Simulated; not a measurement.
# Dielectric response of MgSe (001) films, part 2 of 5

Wanted: ε of rocksalt MgSe (001) by finite fields on slabs, and the band edges against the vacuum where run.

Plane-wave DFT, PBE, built-in PAW (the session's first sound run).

So far, gap on the k-mesh (eV): step 2 (relaxation, 6 atoms, units 3) 1.87.

### 3. Atoms held, 6 atoms, units 3, field 0.1 V/Å

A sawtooth potential applies the field, turning back in the middle of the vacuum. With the dipole correction the typed value is the field outside the slab. The induced dipole is small, so the SCF threshold is tight.

Input file input.yaml:

```yaml
crystal:
  lattice:
    - [3.86080303, 0.0, 0.0]
    - [0.0, 3.86080303, 0.0]
    - [0.0, 0.0, 23.46]
  atoms:
    - { symbol: Mg, position: [0.5, 0.5, 0.3875931152] }
    - { symbol: Se, position: [0.0, 0.0, 0.3786343101] }
    - { symbol: Mg, position: [0.0, 0.0, 0.5000000116] }
    - { symbol: Se, position: [0.5, 0.5, 0.4999999863] }
    - { symbol: Mg, position: [0.5, 0.5, 0.6124069159] }
    - { symbol: Se, position: [0.0, 0.0, 0.6213656609] }
kpoints:
  mp_grid: { grid: [8, 8, 1] }
hamiltonian:
  xc: pbe
scf:
  occupations: { method: fixed }
  convergence: { dr2_threshold: 1.0e-10 }
efield:
  axis: 3
  dipole_correction: true
  ramp_position: 0.9581
  ramp_width: 0.0838
  amplitude: 0.1
output:
  write_potential: true
  write_density: true
  volumetric_format: npy
```

Run with:

```bash
dft run input.yaml --threads 4 --pin off --max-ram 8192MiB --backend cpu --events-out ev --progress --plain --runs-dir out
```

Numbers of over 12 decimals in the logs are rounded to 6 here.

Log:

```text
[...]
Crystal: 6 atoms, lattice volume = 349.690 Å³
Basis set: ecut = 420 eV, 6895 PW (Γ)
Bands: 47, of which v1, the nominal top of the filled ones, is band 39 counted from 1 (38 counted from 0)
Symmetry: 8 space group operations
k-points: 15 of 64
[...]
SCF iter   1: F=—  HF=-22186.693718 eV  |F-HF|=—  |Δ(HF+E_count)|=         —  Δρ=2.25e-2  dr2=3.77e0  ethr=3.10e-3  p=0.069 e·Å  D=3.55e-2 V/Å  ΔV_dip=-0.83 eV  dr2_dipole=4.92e-4  V_vac-E_F(+/−)=7.87/6.62 eV  ⟨swp⟩=5.5  Hψ=2453  notcnv=0  defer=80
[...]
SCF iter  12: F=-22185.492429 eV  HF=-22185.492429 eV  |F-HF|=1.46e-11  |Δ(HF+E_count)|=  1.31e-10  Δρ=8.28e-8  dr2=1.50e-11  ethr=1.00e-12  p=0.063 e·Å  D=3.25e-2 V/Å  ΔV_dip=-0.76 eV  dr2_dipole=6.44e-15  V_vac-E_F(+/−)=6.03/4.71 eV  ⟨swp⟩=22.1  Hψ=3341  notcnv=0
SCF 1 converged in 12 iterations: F = -22185.492429 eV  dr2 = 1.50e-11
[...]
WARN: The output density's exchange-correlation potential varies sharply where the density is thin. Do not read a vacuum level from v_tot or v_xc, or from such a field of the output density. On a cell that repeats whose density bears no net charge and no dipole along the vacuum's axis use v_es (v_loc + v_h of the components); under efield.dipole_correction with no amplitude use v_es + v_field, which holds any externa [...]
SCF converged after 12 iterations
[...]
Free energy (F): -22185.492429 eV
[...]
Internal energy: -22185.492429 eV  (E = F + TS)
E sigma→0 (E₀):  -22185.492429 eV
Fermi energy:    -0.874614 eV
Dipole field:    D = 0.032493 V/Å  (p = 0.062793 e·Å, saw-weighted, corrected)
Work function:   not extracted (applied field tilts the vacuum); planar V_es + V_field profile in the machine report
[...]
--- Band table (eV; the first three rows and the last of 15) ---
  k-point 0: bands = [... 35 lower, -1.3742, -1.3742, -0.9335, -0.9335, 1.3630, 2.0701, 2.4083, 3.6593, ... 4 higher]
  k-point 1: bands = [... 35 lower, -1.5698, -1.3159, -1.0967, -0.9116, 2.0113, 2.5014, 2.6533, 4.0074, ... 4 higher]
  k-point 2: bands = [... 35 lower, -1.6487, -1.1957, -1.1666, -0.8746, 2.8032, 2.8862, 3.2887, 4.2724, ... 4 higher]
  k-point 14: bands = [... 35 lower, -2.9133, -2.9133, -2.0206, -1.4626, 0.9931, 1.9202, 2.4223, 3.9630, ... 4 higher]
```

Run time: 9.4 s. Hardware: 4 threads of Arm Neoverse V1, shared host; peak memory 0.78 GiB; 36 s of CPU time.

The column dr2 measures how far the density is from self-consistency, as an energy; F and HF (Harris–Foulkes) agree once it is small.

Numbers from this step:

| Item | Value |
| --- | --- |
| gap on the k-mesh | 1.868 eV |
| dipole along the normal | 0.06279 e·Å |

The dipole is 0.0628 e·Å, and the gap on the mesh 1.868 eV.

### 4. Single point, 6 atoms, units 3, field -0.1 V/Å

Edit input.yaml of step 3 so:

```diff
@@ -24,3 +24,3 @@
   ramp_width: 0.0838
-  amplitude: 0.1
+  amplitude: -0.1
 output:
```

Log:

```text
[...]
Crystal: 6 atoms, lattice volume = 349.690 Å³
Basis set: ecut = 420 eV, 6895 PW (Γ)
Bands: 47, of which v1, the nominal top of the filled ones, is band 39 counted from 1 (38 counted from 0)
Symmetry: 8 space group operations
k-points: 15 of 64
[...]
k-point 0: bands = [... 35 lower, -1.3742, -1.3742, -0.9335, -0.9335, 1.3630, 2.0701, 2.4083, 3.6593, ... 4 higher]
  k-point 1: bands = [... 35 lower, -1.5698, -1.3159, -1.0967, -0.9116, 2.0113, 2.5014, 2.6533, 4.0074, ... 4 higher]
  k-point 2: bands = [... 35 lower, -1.6487, -1.1957, -1.1666, -0.8746, 2.8032, 2.8862, 3.2887, 4.2724, ... 4 higher]
  k-point 14: bands = [... 35 lower, -2.9133, -2.9133, -2.0206, -1.4626, 0.9931, 1.9202, 2.4223, 3.9630, ... 4 higher]
[key lines of the parts left out:]
SCF converged after 12 iterations
Free energy (F): -22185.492429 eV
Fermi energy:    -0.874613 eV
Dipole field:    D = -0.032493 V/Å  (p = -0.062792 e·Å, saw-weighted, corrected)
```

It took 9.3 s on 4 threads; peak memory 0.78 GiB; 36 s of CPU time.

The dipole is -0.0628 e·Å, and the gap on the mesh 1.868 eV.

### 5. Response with the atoms held, 6 atoms, units 3

This step: plane-wave DFT, PBE, built-in PAW; response to a field along the normal, atoms held.

The two fields give this film's response with the atoms held: the electronic part.

This step gave:

```
equivalent conductor thickness p/(ε₀AE) : 7.623 Å
distance between the outer atoms        : 5.694 Å
thickness                               : 8.19 Å
```

Local field over the applied field, running mean. From the potentials at -0.1 and 0.1 V/Å; running mean over 2.73 Å, taken twice. The local field over applied field by z:

z (Å), local field over applied field and a bar from the least value:
```
     3.96      0.996 ##############################
     4.40      0.990 ##############################
     4.84      0.978 #############################
     5.28      0.953 #############################
     5.57      0.927 ############################
     6.01      0.868 ##########################
     6.45      0.788 #######################
     6.89      0.687 ###################
     7.33      0.572 ###############
     7.77      0.454 ###########
     8.21      0.347 #######
     8.65      0.260 ####
     8.94      0.216 ###
     9.38      0.170 #
     9.82      0.146 
    10.26      0.138 
    10.70      0.140 
    11.14      0.143 
    11.58      0.145 
    11.88      0.145 
    12.32      0.143 
    12.76      0.140 
    13.20      0.138 
    13.64      0.146 
    14.08      0.170 #
    14.52      0.216 ###
    14.81      0.260 ####
    15.25      0.347 #######
    15.69      0.454 ###########
    16.13      0.572 ###############
    16.57      0.687 ###################
    17.01      0.788 #######################
    17.45      0.868 ##########################
    17.89      0.927 ############################
    18.18      0.953 #############################
    18.62      0.978 #############################
    19.06      0.990 ##############################
    19.50      0.996 ##############################
```

Electrons, planar mean, per unit field. Induced electron density against z:

| z (Å) | induced electron density (e/Å³ per V/Å) |
| --- | --- |
| 4.0 | 5.4e-6 |
| 4.5 | 1.6e-5 |
| 5.0 | 4.8e-5 |
| 5.5 | 1.3e-4 |
| 6.0 | 3.5e-4 |
| 6.5 | 8.5e-4 |
| 7.0 | 0.00188 |
| 7.5 | 0.00325 |
| 8.0 | 0.00310 |
| 8.5 | 7.9e-4 |
| 9.0 | -2.2e-4 |
| 9.5 | -5.8e-4 |
| 10.0 | -8.4e-4 |
| 10.5 | 1.3e-4 |
| 11.0 | 6.5e-4 |
| 11.5 | 5.1e-4 |
| 12.0 | -5.7e-4 |
| 12.5 | -6.5e-4 |
| 13.0 | -4.8e-5 |
| 13.5 | 8.9e-4 |
| 14.0 | 5.3e-4 |
| 14.5 | 1.9e-4 |
| 15.0 | -9.5e-4 |
| 15.5 | -0.00324 |
| 16.0 | -0.00316 |
| 16.5 | -0.00178 |
| 17.0 | -7.9e-4 |
| 17.5 | -3.3e-4 |
| 18.0 | -1.2e-4 |
| 18.5 | -4.4e-5 |
| 19.0 | -1.5e-5 |
| 19.5 | -4.9e-6 |

By hand: between -0.1 and 0.1 V/Å the dipole changes by 0.1256 e·Å, a slope of 0.6279 e·Å²/V. A perfect conductor of thickness t has p = ε₀AEt, so t = 180.95 × 0.6279 / 14.906 = 7.62 Å (e/ε₀ = 180.95 V·Å, A in Å²).

The induced dipole is that of a conductor 7.62 Å thick.

### 6. Field on, atoms free, 6 atoms, field 0.05 V/Å

This step: plane-wave DFT, PBE, built-in PAW.

Now the atoms may follow the field. A weak field makes forces of meV/Å to tens of meV/Å, so the force tolerance is set well below the usual one.

Edit input.yaml of step 4 so:

```diff
@@ -22,5 +22,8 @@
   dipole_correction: true
-  ramp_position: 0.9581
-  ramp_width: 0.0838
-  amplitude: -0.1
+  ramp_position: 0.97
+  ramp_width: 0.06
+  amplitude: 0.05
+relax:
+  f_tol: 0.0006
+  max_steps: 70
 output:
```

Log:

```text
[...]
Crystal: 6 atoms, lattice volume = 349.690 Å³
Basis set: ecut = 420 eV, 6895 PW (Γ), exchange–correlation on 54×54×320 points (8 copies of the dense FFT grid, shifted against one another)
Bands: 47, of which v1, the nominal top of the filled ones, is band 39 counted from 1 (38 counted from 0)
Symmetry: 8 space group operations
k-points: 15 of 64
[...]
SCF iter   1: F=—  HF=-22186.691203 eV  |F-HF|=—  |Δ(HF+E_count)|=         —  Δρ=2.25e-2  dr2=3.77e0  ethr=3.10e-3  p=0.034 e·Å  D=1.78e-2 V/Å  ΔV_dip=-0.42 eV  dr2_dipole=1.23e-4  V_vac-E_F(+/−)=7.59/6.94 eV  ⟨swp⟩=5.5  Hψ=2454  notcnv=0  defer=80
[...]
SCF iter  12: F=-22185.490135 eV  HF=-22185.490135 eV  |F-HF|=1.53e-10  |Δ(HF+E_count)|=  2.22e-10  Δρ=8.31e-8  dr2=1.51e-11  ethr=1.00e-12  p=0.031 e·Å  D=1.62e-2 V/Å  ΔV_dip=-0.38 eV  dr2_dipole=1.27e-15  V_vac-E_F(+/−)=5.73/5.04 eV  ⟨swp⟩=7.1  Hψ=3291  notcnv=0
SCF 1 converged in 12 iterations: F = -22185.490135 eV  dr2 = 1.51e-11
[...]
relax step   1: F+E_penalty+E_count = -22185.49013510 eV  Δ(F+E_penalty+E_count) = +0.000e0 eV  max|allowed force component| = 1.822e-2 eV/Å  Δτ_max = 0.0000 Å  (12 SCF iters, accepted)
[...]
SCF iter   8: F=-22185.490179 eV  HF=-22185.490179 eV  |F-HF|=3.27e-11  |Δ(HF+E_count)|=   1.16e-9  Δρ=8.60e-8  dr2=2.79e-11  ethr=1.00e-12  p=0.038 e·Å  D=1.97e-2 V/Å  ΔV_dip=-0.46 eV  dr2_dipole=1.36e-13  V_vac-E_F(+/−)=5.69/5.08 eV  ⟨swp⟩=7.8  Hψ=3501  notcnv=0
SCF 2 converged in 8 iterations: F = -22185.490179 eV  dr2 = 2.79e-11
relax step   2: F+E_penalty+E_count = -22185.49017910 eV  Δ(F+E_penalty+E_count) = -4.400e-5 eV  max|allowed force component| = 1.341e-2 eV/Å  Δτ_max = 0.0058 Å  (8 SCF iters, accepted)
SCF iter   1: F=—  HF=-22185.490371 eV  |F-HF|=—  |Δ(HF+E_count)|=         —  Δρ=5.23e-5  dr2=8.81e-5  ethr=1.58e-6  p=0.038 e·Å  D=1.97e-2 V/Å  ΔV_dip=-0.46 eV  dr2_dipole=4.62e-5  V_vac-E_F(+/−)=5.69/5.08 eV  ⟨swp⟩=3.4  Hψ=1154  notcnv=0  defer=90
[...]
SCF iter   8: F=-22185.490234 eV  HF=-22185.490234 eV  |F-HF|=6.91e-11  |Δ(HF+E_count)|=  3.31e-10  Δρ=4.53e-8  dr2=8.90e-12  ethr=1.00e-12  p=0.035 e·Å  D=1.83e-2 V/Å  ΔV_dip=-0.43 eV  dr2_dipole=1.00e-12  V_vac-E_F(+/−)=5.71/5.07 eV  ⟨swp⟩=7.0  Hψ=3261  notcnv=0
SCF 3 converged in 8 iterations: F = -22185.490234 eV  dr2 = 8.90e-12
relax step   3: F+E_penalty+E_count = -22185.49023399 eV  Δ(F+E_penalty+E_count) = -5.488e-5 eV  max|allowed force component| = 6.840e-4 eV/Å  Δτ_max = 0.0028 Å  (8 SCF iters, accepted)
SCF iter   1: F=—  HF=-22185.490234 eV  |F-HF|=—  |Δ(HF+E_count)|=         —  Δρ=1.37e-6  dr2=3.81e-8  ethr=4.44e-10  p=0.035 e·Å  D=1.83e-2 V/Å  ΔV_dip=-0.43 eV  dr2_dipole=2.92e-9  V_vac-E_F(+/−)=5.71/5.07 eV  ⟨swp⟩=3.2  Hψ=2047  notcnv=0  defer=39
[...]
SCF iter   4: F=-22185.490234 eV  HF=-22185.490234 eV  |F-HF|=6.55e-11  |Δ(HF+E_count)|=  8.73e-11  Δρ=1.52e-7  dr2=7.08e-11  ethr=1.00e-12  p=0.035 e·Å  D=1.83e-2 V/Å  ΔV_dip=-0.43 eV  dr2_dipole=2.56e-12  V_vac-E_F(+/−)=5.71/5.07 eV  ⟨swp⟩=7.5  Hψ=3390  notcnv=0
SCF 4 converged in 4 iterations: F = -22185.490234 eV  dr2 = 7.08e-11
relax step   4: F+E_penalty+E_count = -22185.49023402 eV  Δ(F+E_penalty+E_count) = -3.046e-8 eV  max|allowed force component| = 7.379e-5 eV/Å  Δτ_max = 0.0001 Å  (4 SCF iters, accepted)
NSCF: frozen V_eff on 15 k-points
the band table was solved once a step of the walk had ended and its energy, with any forces and stress, was formed, with the checks that follow a solve (3858 applications of the Hamiltonian). They found nothing against the state; the energy, forces and stress were not computed again (output.eigenvalues in the input reference)
SCF converged after 4 iterations
[...]
Free energy (F): -22185.490234 eV
[...]
Internal energy: -22185.490234 eV  (E = F + TS)
E sigma→0 (E₀):  -22185.490234 eV
Fermi energy:    -0.878304 eV
Dipole field:    D = 0.018290 V/Å  (p = 0.035346 e·Å, saw-weighted, corrected)
Work function:   not extracted (applied field tilts the vacuum); planar V_es + V_field profile in the machine report
[...]
--- Forces (eV/Å), atoms counted from 1 ---
  atom   1  Mg     0.00000000     0.00000000     0.00001103
  atom   2  Se     0.00000000     0.00000000     0.00000529
  atom   3  Mg     0.00000000     0.00000000     0.00001149
  atom   4  Se     0.00000000     0.00000000    -0.00007368
  atom   5  Mg    -0.00000000     0.00000000     0.00004539
  atom   6  Se     0.00000000     0.00000000     0.00000114
  max |Σ_I F_I| component: 6.56e-7 eV/Å
--- Band table (eV; the first three rows and the last of 15) ---
  k-point 0: bands = [... 35 lower, -1.3718, -1.3718, -0.9356, -0.9356, 1.3655, 2.0721, 2.4069, 3.6603, ... 4 higher]
  k-point 1: bands = [... 35 lower, -1.5711, -1.3133, -1.0972, -0.9140, 2.0155, 2.5079, 2.6470, 4.1334, ... 4 higher]
  k-point 2: bands = [... 35 lower, -1.6473, -1.1971, -1.1627, -0.8783, 2.8333, 2.8639, 3.2870, 4.3194, ... 4 higher]
  k-point 14: bands = [... 35 lower, -2.9144, -2.9144, -2.0174, -1.4648, 0.9955, 1.9187, 2.4225, 3.9639, ... 4 higher]
--- Relaxed structure (4 steps of the walk, 4 accepted, 0 SCFs on fresh bases) ---
  F+E_penalty+E_count = -22185.49023402 eV   max|allowed force component| = 7.379e-5 eV/Å
  atoms:
    - { symbol: Mg, position: [0.5, 0.5, 0.387680] }
    - { symbol: Se, position: [0, 0.0, 0.378505] }
    - { symbol: Mg, position: [0, 0.0, 0.500084] }
    - { symbol: Se, position: [0.5, 0.5, 0.499991] }
    - { symbol: Mg, position: [0.5, 0.5, 0.612495] }
    - { symbol: Se, position: [0, 0.0, 0.621245] }
```

Elapsed: 22 s, on 4 threads; peak memory 0.73 GiB.

No atom moved by 0.005 Å in the relaxation.

Numbers from this step:

- gap on the k-mesh: 1.874 eV
- dipole along the normal: 0.03535 e·Å

The relaxation took 4 steps and lowered the energy by 9.9e-5 eV; the largest force on the free atoms ends at 7.4e-5 eV/Å.

The dipole is 0.0353 e·Å, and the gap on the mesh 1.874 eV.

### 7. Field on, atoms free, 6 atoms, field -0.05 V/Å

The opposite sign, again from the field-free geometry; the difference of the two cancels what relaxes without a field.

Edit input.yaml of step 6 so:

```diff
@@ -24,3 +24,3 @@
   ramp_width: 0.06
-  amplitude: 0.05
+  amplitude: -0.05
 relax:
```

Log:

```text
[...]
Crystal: 6 atoms, lattice volume = 349.690 Å³
Basis set: ecut = 420 eV, 6895 PW (Γ), exchange–correlation on 54×54×320 points (8 copies of the dense FFT grid, shifted against one another)
Bands: 47, of which v1, the nominal top of the filled ones, is band 39 counted from 1 (38 counted from 0)
Symmetry: 8 space group operations
k-points: 15 of 64
[...]
--- Relaxed structure (4 steps of the walk, 4 accepted, 0 SCFs on fresh bases) ---
  F+E_penalty+E_count = -22185.49023402 eV   max|allowed force component| = 7.381e-5 eV/Å
  atoms:
    - { symbol: Mg, position: [0.5, 0.5, 0.387505] }
    - { symbol: Se, position: [0, 0.0, 0.378755] }
    - { symbol: Mg, position: [0, 0.0, 0.499916] }
    - { symbol: Se, position: [0.5, 0.5, 0.500009] }
    - { symbol: Mg, position: [0.5, 0.5, 0.612320] }
    - { symbol: Se, position: [0, 0.0, 0.621495] }
[key lines of the parts left out:]
SCF converged after 4 iterations
Free energy (F): -22185.490234 eV
Fermi energy:    -0.878304 eV
Dipole field:    D = -0.018290 V/Å  (p = -0.035346 e·Å, saw-weighted, corrected)
```

Wall time 21 s (4 threads); peak memory 0.73 GiB.

Hardly anything moved in the relaxation; the energy changed by under 0.2 meV an atom.

The relaxation took 4 steps and lowered the energy by 9.9e-5 eV; the largest force on the free atoms ends at 7.4e-5 eV/Å.

The dipole is -0.0353 e·Å, and the gap on the mesh 1.874 eV.

### 8. Response with the atoms relaxed, 6 atoms, units 3

This step: plane-wave DFT, PBE, built-in PAW; response to a field along the normal, atoms relaxed.

The two relaxed runs give the static response.

This step gave:

| Quantity | Value |
| --- | --- |
| equivalent conductor thickness p/(ε₀AE) | 8.582 Å |
| distance between the outer atoms | 5.695 Å |

Local field over the applied field, running mean. From the potentials at -0.05 and 0.05 V/Å; running mean over 2.73 Å, taken twice. Local field over applied field against z:

| z (Å) | local field over applied field |
| --- | --- |
| 4.0 | 0.995 |
| 4.5 | 0.987 |
| 5.0 | 0.964 |
| 5.5 | 0.906 |
| 6.0 | 0.845 |
| 6.5 | 0.752 |
| 7.0 | 0.616 |
| 7.5 | 0.473 |
| 8.0 | 0.349 |
| 8.5 | 0.255 |
| 9.0 | 0.143 |
| 9.5 | 0.0778 |
| 10.0 | 0.0317 |
| 10.5 | 0.0208 |
| 11.0 | -0.00736 |
| 11.5 | -0.0306 |
| 12.0 | -0.0300 |
| 12.5 | -0.00430 |
| 13.0 | 0.0216 |
| 13.5 | 0.0336 |
| 14.0 | 0.0818 |
| 14.5 | 0.151 |
| 15.0 | 0.264 |
| 15.5 | 0.357 |
| 16.0 | 0.485 |
| 16.5 | 0.627 |
| 17.0 | 0.763 |
| 17.5 | 0.849 |
| 18.0 | 0.911 |
| 18.5 | 0.967 |
| 19.0 | 0.988 |
| 19.5 | 0.996 |

The induced dipole is that of a conductor 8.58 Å thick.

### 9. Relaxation, 10 atoms, units 5

This step: plane-wave DFT, PBE, built-in PAW.

System of this step: MgSe (001), 5 units. The cell holds 10 atoms: 5 Mg and 5 Se. Its edges and angles: a = 3.861 Å, b = 3.861 Å, c = 28.920 Å, α = 90.0°, β = 90.0°, γ = 90.0°. It derives from MgSe (rocksalt MgSe). Vacuum lies along c.

The next thickness, treated alike, so that differences show the interior and the faces cancel.

Input file input.yaml:

```yaml
crystal:
  lattice:
    - [3.86080303, 0.0, 0.0]
    - [0.0, 3.86080303, 0.0]
    - [0.0, 0.0, 28.92]
  atoms:
    - { symbol: Mg, position: [0.5, 0.5, 0.3112033195] }
    - { symbol: Se, position: [0.0, 0.0, 0.3112033195] }
    - { symbol: Mg, position: [0.0, 0.0, 0.4056016598] }
    - { symbol: Se, position: [0.5, 0.5, 0.4056016598] }
    - { symbol: Mg, position: [0.5, 0.5, 0.5] }
    - { symbol: Se, position: [0.0, 0.0, 0.5] }
    - { symbol: Mg, position: [0.0, 0.0, 0.5943983402] }
    - { symbol: Se, position: [0.5, 0.5, 0.5943983402] }
    - { symbol: Mg, position: [0.5, 0.5, 0.6887966805] }
    - { symbol: Se, position: [0.0, 0.0, 0.6887966805] }
kpoints:
  mp_grid: { grid: [8, 8, 1] }
hamiltonian:
  xc: pbe
scf:
  occupations: { method: fixed }
  convergence: { dr2_threshold: 1.0e-09 }
efield:
  axis: 3
  dipole_correction: true
  ramp_position: 0.97
  ramp_width: 0.06
relax:
  f_tol: 0.003
  max_steps: 100
output:
  eigenvalues: true
  write_potential: true
  write_density: true
  volumetric_format: npy
  elf: true
```

Log:

```text
[...]
Crystal: 10 atoms, lattice volume = 431.076 Å³
Basis set: ecut = 420 eV, 8497 PW (Γ), exchange–correlation on 54×54×400 points (8 copies of the dense FFT grid, shifted against one another)
Bands: 78, of which v1, the nominal top of the filled ones, is band 65 counted from 1 (64 counted from 0)
Symmetry: 8 space group operations
k-points: 15 of 64
[...]
- { symbol: Se, position: [0, 0.0, 0.305045] }
    - { symbol: Mg, position: [0, 0.0, 0.401347] }
    - { symbol: Se, position: [0.5, 0.5, 0.405341] }
    - { symbol: Mg, position: [0.5, 0.5, 0.500000] }
    - { symbol: Se, position: [0, 0.0, 0.500000] }
    - { symbol: Mg, position: [0, 0.0, 0.598653] }
    - { symbol: Se, position: [0.5, 0.5, 0.594659] }
    - { symbol: Mg, position: [0.5, 0.5, 0.685834] }
    - { symbol: Se, position: [0, 0.0, 0.694955] }
[key lines of the parts left out:]
SCF converged after 8 iterations
Free energy (F): -36976.248432 eV
Fermi energy:    0.770707 eV
Dipole field:    D = -0.000001 V/Å  (p = -0.000003 e·Å, saw-weighted, corrected)
Work function:   Φ+ = 5.3457 eV   Φ− = 5.3457 eV
```

It took 87 s on 4 threads; peak memory 1.2 GiB; 5.7 min of CPU time.

Relaxation path:

| step | energy less that of the first step (eV) | largest force component (eV/Å) |
| --- | --- | --- |
| 1 | 0.0000 | 0.5777 |
| 2 | -0.1361 | 0.2303 |
| 3 | -0.1567 | 0.0297 |
| 4 | -0.1575 | 0.0016 |

The run keeps the 8 symmetry operations that it works with, so distortions that break them were not tested.

The atoms that moved most (Å):

| atom | dx | dy | dz | length |
| --- | --- | --- | --- | --- |
| Se2 | 0.000 | 0.000 | -0.178 | 0.178 |
| Se10 | 0.000 | 0.000 | 0.178 | 0.178 |
| Mg7 | 0.000 | 0.000 | 0.123 | 0.123 |
| Mg3 | 0.000 | 0.000 | -0.123 | 0.123 |
| Mg1 | 0.000 | 0.000 | 0.086 | 0.086 |
| Mg9 | 0.000 | 0.000 | -0.086 | 0.086 |
| Se4 | 0.000 | 0.000 | -0.008 | 0.008 |
| Se8 | 0.000 | 0.000 | 0.008 | 0.008 |

The relaxation took 4 steps and lowered the energy by 0.16 eV; the largest force on the free atoms ends at 0.0016 eV/Å.

The gap is 1.84 eV, with the valence edge 5.35 eV and the conduction edge 3.51 eV under the upper vacuum level.

(Part 2 of 5 ends here.)

[Logs are printed without paths, hosts, clocks, repeated set-up lines and the standing remarks that a program may print on its own settings, such as how far it seeks lower states.]

[Hosts, paths, dates, database ids (printed as entryN), source tags and the programs' standing remarks are cut or masked in the printed files.]

[Maps of the electrostatic potential energy from the program leave out the sawtooth potential of an applied field or a dipole correction, so their vacuum need not be flat; planar profiles and work functions include it.]
